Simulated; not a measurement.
# Effective band structure of Sr4Al7Zn (Al on 88 % of the Zn sites, one arrangement), part 3 of 3

How much of the parent's band structure survives the second element in Sr4Al7Zn (Al on 88 % of the Zn sites, one arrangement)?

DFT, PBEsol, plane-wave PAW, default files, scalar-relativistic.

So far: The starting structure; Relaxing the atoms; Effective bands.

The structure was built from a prototype and need not be the compound's stable phase.

### Step 3. Effective bands (continued)

The intensity has structure finer than the step of the table below, so its rows give means over 1 eV, whole bins alone (the curve runs from -19.3 to 1.38 eV). Peaks (eV: height): Al K-beta -1.2: 100.0; Al K-beta, E along x -1.3: 95.7; Al K-beta, E along y -1.2: 102; Al K-beta, E along z -1.0: 105; Al L2,3 -5.5: 100.0.

Shapes are the site's partial DOS without matrix elements, which overweights lines from ligand s bands. Intensity against emission energy less the core level's binding energy, zero at the Fermi level; means over each step; values in % of the unpolarised maximum:

```
emission energy less the core level's binding energy (eV)  Al K-beta  Al K-beta, E along x  Al K-beta, E along y  Al K-beta, E along z  Al L2,3  Zn L-alpha
                                                      -18       2.46                  2.49                  2.34                  2.55     1.11       0.235
                                                      -17       3.04                  3.10                  2.88                  3.14     1.43       0.285
                                                      -16      0.993                  1.02                 0.940                  1.02    0.379       0.339
                                                      -15      0.503                 0.516                 0.474                 0.518    0.254       0.424
                                                      -14      0.400                 0.413                 0.375                 0.412    0.262       0.551
                                                      -13      0.400                 0.415                 0.372                 0.411    0.316       0.748
                                                      -12      0.455                 0.475                 0.421                 0.466    0.420        1.07
                                                      -11      0.568                 0.598                 0.523                 0.581    0.611        1.67
                                                      -10      0.780                 0.828                 0.715                 0.796     1.01        2.95
                                                       -9       1.25                  1.34                  1.15                  1.26     2.21        6.55
                                                       -8       3.06                  3.24                  2.89                  3.06     14.5        24.2
                                                       -7       9.34                  10.6                  8.38                  9.09     56.0        82.0
                                                       -6       16.6                  19.4                  14.5                  16.0     76.0        30.2
                                                       -5       24.0                  26.2                  19.0                  26.8     83.2        8.07
                                                       -4       26.6                  29.8                  20.1                  29.8     51.7        3.53
                                                       -3       40.2                  41.7                  36.3                  42.6     37.2        1.98
                                                       -2       72.6                  72.3                  74.9                  70.8     26.7        1.32
                                                       -1       94.7                  86.8                  98.8                  98.2     19.6       0.978
                                                        0       38.1                  31.1                  44.4                  37.1     8.42       0.671
```

Window up to 3.1 eV. Shell moments, by row:

```csv
element,shell,occupied states an atom,centre of occupied part (eV),rms width of occupied part (eV),centre up to the window's top (eV),rms width up to the window's top (eV)
Al,3s,1.141,-4.905,2.152,-3.214,3.454
Al,3p,2.669,-2.666,2.878,-1.296,3.116
Sr,5s,0.4869,-4.357,3.026,-1.917,3.789
Sr,4p,5.859,-17.36,0.108,-17.36,0.108
Sr,5p,0.1107,-3.7,2.23,-2.957,2.751
Zn,4s,1.016,-4.522,2.158,-2.731,3.405
Zn,3d,9.96,-6.902,0.4393,-6.884,0.5909
Sr,4d*,0.3029,-1.414,1.413,1.399,1.475
Zn,4p*,0.3029,-1.414,1.413,1.399,1.475
```

ELF in the bc plane at fractional x = 0.365, with atoms of Sr and Al and Zn within 0.2 Å of it. It is the smooth field of the valence electrons, not physical close to the nuclei.

Ten even steps from '0' (0.00) to '9' (0.84), each cell a mean:
```
65444432223443334677312687
53212333333311001367523577
21111112442113542136766665
11577510121148998413577653
04899972000169869831355542
04985896100169615961134431
03895797200038968961134442
21599997101113899941145665
52147863124421245411357887
75211211246753111112577777
77521113578877532224677656
77653346787557765445688644
77765557884113776434578766
77765567883131476422346777
66666556785111476421123556
45666656677656786310001234
34566665556789986410000112
12456665444689986421000001
12345544444578886532100000
11344322234566776544322111
12343211123566666666554321
23453200012577667777776643
44554210002467667888767876
65555321012356556787425787
```
Columns run along b (9.2 Å), rows up along c (9.3 Å). Atoms in or near the plane, at fractional coordinates: Sr at (0.60, 0.75), Al at (0.45, 0.43), Zn at (0.30, 0.07).

Valence density in the bc plane at fractional x = 0.365, with atoms of Sr and Al and Zn within 0.2 Å of it. It is the smooth field of the valence electrons, not physical close to the nuclei.

Ten steps, logarithmic in the rise over the least value, from '_' (0 e/Å³) to '@' (27 e/Å³), each cell a mean:
```
____________....::::..______________________________
____________________________________________________
__________________________......__________..________
____..::::..____________..--====--..________________
__..--====--::__________::==++++==--..______________
__..--==++++--..________..==++======::______________
__..--==++++==::________..--==++++==::______________
____..--====--::__________..::--==--..______________
______..::::::..______________......________________
______________________________________________......
____________________________________________________
____________________________________________________
____________________________________________________
__________________..________________________________
____________________________________________________
____________________________..______________________
________________________......______________________
____________________________________________________
____________________________________________________
__________........__________________________________
__________..--====::..______________________________
__________::++%%%%==....____________________________
__________..++@@@@**::..____________________________
__________..::++**==::..____________________________
```
Columns run along b (9.2 Å), rows up along c (9.3 Å). Atoms in or near the plane, at fractional coordinates: Sr at (0.60, 0.75), Al at (0.45, 0.43), Zn at (0.30, 0.07).

Electrostatic potential energy in the bc plane at fractional x = 0.365, with atoms of Sr and Al and Zn within 0.2 Å of it. With pseudopotentials it is smooth inside the atoms' cores, unlike the true potential.

Ten even steps from '_' (-52 eV) to '@' (10 eV), each cell a mean:
```
@@@@@@@@@@@@@@%%####%%@@@@@@@@@@@@@@@@##**##**##%%@@
@@@@@@@@@@@@@@@@@@@@@@@@@@@@@@@@@@@@@@%%******##%%@@
@@@@@@@@@@@@@@@@@@@@@@@@@@%%%%%%%%@@@@@@%%####%%%%@@
@@%%%%####%%%%@@@@@@@@@@%%**----**%%@@@@@@@@@@@@@@@@
@@%%++::..--##%%@@@@@@@@##::______++%%@@@@@@@@@@@@@@
@@%%==______--##@@@@@@@@##--______::##@@@@@@@@@@@@@@
@@%%++______..##%%@@@@@@%%**..____::##@@@@@@@@@@@@@@
@@@@##==....--##%%@@@@@@@@%%**----++%%@@@@@@@@@@@@@@
@@@@@@%%##**##%%@@@@@@@@@@@@%%%%%%%%%%@@@@@@@@%%%%@@
@@@@@@@@@@%%%%@@@@@@@@@@@@@@@@@@@@@@@@@@@@@@%%####%%
%%@@@@@@@@@@@@@@@@@@@@%%@@@@@@@@@@@@@@@@@@@@%%******
##@@@@@@@@@@@@@@@@%%######%%@@@@@@@@@@@@@@@@%%##****
%%@@@@@@@@@@@@@@@@%%**####**%%@@@@@@@@@@@@@@@@%%####
@@@@@@@@@@@@@@@@@@%%**##%%####%%@@@@@@@@@@@@@@@@%%%%
@@@@@@@@@@@@@@@@@@@@########**%%@@@@@@@@@@@@@@@@@@@@
@@@@@@@@@@@@@@@@@@@@%%##****##@@@@@@@@@@@@@@@@@@@@@@
@@@@@@@@@@@@@@@@@@@@@@@@%%%%@@@@@@@@@@@@@@@@@@@@@@@@
@@@@@@@@@@@@@@@@@@@@@@@@@@@@@@@@@@@@@@@@@@@@@@@@@@@@
@@@@@@@@@@@@@@@@@@@@@@@@@@@@@@@@@@@@@@@@@@@@@@@@@@@@
@@@@@@@@@@@@%%%%%%@@@@@@@@@@@@@@@@@@@@@@@@@@@@@@@@@@
@@@@@@@@@@%%++==++##@@@@@@@@@@@@@@@@@@@@@@@@@@@@@@@@
@@@@@@@@@@##==::::==%%@@@@@@@@@@@@@@@@@@@@@@@@@@@@@@
@@@@@@@@@@##==::..--**@@@@@@@@@@@@@@@@%%%%##%%@@@@@@
@@@@@@@@@@@@**==--==##@@@@@@@@@@@@@@@@##******%%@@@@
```
Columns run along b (9.2 Å; values clipped at the 3rd and 97th percentile), rows up along c (9.3 Å). Atoms in or near the plane, at fractional coordinates: Sr at (0.60, 0.75), Al at (0.45, 0.43), Zn at (0.30, 0.07).

Recipe: projected DOS times atomic cross section and asymmetry factor (unpolarised light, 60° from the beam), occupied states only, Fermi edge at 300 K, a Lorentzian width of 0.2 eV growing by 0.05 eV per eV of binding energy, and a resolution of 0.2 eV. Curves are cut 10 eV under the photon energy, above any shell that the free atom's threshold puts out of reach, or at the lower edge of the window: 11.2 eV at 21.2 eV, 19.4 eV at 60 eV, 19.4 eV at 100 eV, 19.4 eV at 1486.7 eV and 19.4 eV at 9251.7 eV. A star in tables and legends marks shells that hold the states left over by the projection (2.3 % of the filled ones), a stand-in for orbitals that the files don't project on. Matrix elements of the solid and inelastic losses aren't modelled, nor non-dipole terms, which matter above 3 keV.

Share of each shell in the spectrum's area (%), by photon energy:

```csv
shell,21.2 eV,60 eV,100 eV,1486.7 eV,9251.7 eV
Al 3s,13.8,6.2,4.4,5.1,6.0
Al 3p,12.7,11.1,7.6,1.3,0.3
Sr 5s,0.7,0.3,0.2,0.6,1.9
Sr 4p,0.0,20.8,12.1,72.8,87.6
Zn 4s,0.2,0.3,0.3,0.7,2.1
Zn 3d,39.7,61.1,75.1,18.9,2.0
Sr 4d*,32.2,0.1,0.3,0.5,0.1
```

Cross sections used, in Mb an electron:

```
 shell  21.2 eV  60 eV  100 eV  1486.7 eV  9251.7 eV
 Al 3s     0.15   0.11   0.053     3.5e-4     2.9e-6
 Al 3p    0.070  0.084   0.040     4.0e-5     5.9e-8
 Sr 5s    0.031  0.020   0.011     1.6e-4     3.8e-6
 Sr 4p        -   0.13   0.056     0.0018     1.5e-5
 Zn 4s    0.018  0.040   0.026     4.0e-4     7.9e-6
 Zn 3d     0.39   0.93    0.78     0.0011     8.4e-7
Sr 4d*      2.5  0.017   0.023     2.4e-4     3.2e-7
```

States with weight above 0.08 nearest the zero at Γ of the zone, within the window kept, -7.9 to 3.4 eV (levels that the program groups as degenerate share a row):

| E (eV) | weight, total |
| --- | --- |
| -1.58 | 0.19 |
| -1.36 | 0.98 |
| -1.04 | 0.81 |
| -0.42 | 0.98 |
| 0.46 | 0.98 |
| 1.11 | 0.16 |
| 1.11 | 0.09 |
| 1.36 | 0.93 |
| 1.43 | 0.85 |
| 1.91 | 0.93 |

States with weight above 0.08 nearest the zero at X of the zone, within the window kept, -7.9 to 3.4 eV (levels that the program groups as degenerate share a row):

```
E (eV)  weight, total
 -1.58           0.81
 -1.04           0.19
 -0.83           0.98
  0.96           0.98
  1.04           0.96
  1.11           0.84
  1.11           0.91
  1.43           0.15
  1.65           0.93
  1.95           0.53
```

States with weight above 0.08 nearest the zero at F0 of the zone, within the window kept, -7.9 to 3.4 eV (levels that the program groups as degenerate share a row):

```csv
E (eV),"weight, total"
-2.37,0.98
-1.92,0.96
-0.56,0.96
-0.05,0.98
1.23,0.97
1.86,0.11
1.97,0.96
2.13,0.97
2.29,0.84
2.38,0.96
```

States with weight above 0.08 nearest the zero at Σ0 of the zone, within the window kept, -7.9 to 3.4 eV (levels that the program groups as degenerate share a row):

```
E (eV)  weight, total
 -2.37           0.98
 -1.92           0.96
 -0.56           0.96
 -0.05           0.98
  1.23           0.97
  1.86           0.11
  1.97           0.96
  2.13           0.97
  2.29           0.84
  2.38           0.96
```

The largest force component on a free atom is 0.019 eV/Å, so the atoms are at rest for these settings too. At the Fermi level the DOS is 4.65 states/eV a cell.

### Step 4. Results

| Quantity | Value |
| --- | --- |
| least gap of the main run, on its meshes and path | under 0.05 eV or none |
| weight of the stored levels near the edges (6 eV each way at most) held by levels of under half a state | 12 %, in 12.6 levels a point |
| strongest listed peak within 13 eV of the zero, at 1486.7 eV | 7.0 eV binding, mostly Zn 3d |
| strongest listed peak within 13 eV of the zero, at 21.2 eV | 7.0 eV binding, mostly Zn 3d |
| Zn 3d centre of the filled part | -6.90 eV (10.0 states an atom) |

What this shows: In Sr4Al7Zn (Al on 88 % of the Zn sites, one arrangement), 72 % of the unfolded weight of the stored levels near the edges (6 eV each way at most) lies in levels of weight 0.8 or more, which follow one band of the small cell, and 12 % in levels under 0.5; close or degenerate levels can share a band's weight without a visible splitting, and the cell has no clear gap on its mesh. At 21.2 eV the valence spectrum has its highest listed peaks within 10.8 eV at 0.5 eV (Sr 4d*) and 7.0 eV (Zn 3d). At 1486.7 eV the valence spectrum has its highest listed peak within 13 eV at 7.0 eV (Zn 3d), and the deeper Sr 4p line at 17.4 eV is higher still (without the spin–orbit splitting that a measurement shows). The shell named is the one with most of the intensity, cross sections included, not always the one with most states there. Semilocal functionals put filled localised shells such as Zn 3d too near the top of the filled states. Point labels of the unfolded spectra are those of the small cell's ideal zone; band tables of other cells use their own zones, and a strained cell shifts the points a little. One cell of 24 atoms and one direction of each star were sampled; over many such cells the split levels would merge into broadened bands.

Measured cost of the runs behind these results (PBEsol, Sr4Al7Zn, 24 atoms, k-mesh 4×4×4, cutoff 420 eV), all on 4 threads of Arm Neoverse V2, shared host:

| run | wall time |
| --- | --- |
| relaxation of atoms | 74 s |
| SCF, states at listed k-points, fields at the nuclei and DOS | 2.9 min |

[Logs are printed without paths, hosts, clocks, repeated set-up lines and the standing remarks that a program may print on its own settings, such as how far it seeks lower states.]

[Hosts, paths, dates, database ids (printed as entryN), source tags and the programs' standing remarks are cut or masked in the printed files.]

[Maps of the electrostatic potential energy from the program leave out the sawtooth potential of an applied field or a dipole correction, so their vacuum need not be flat; work functions include it.]
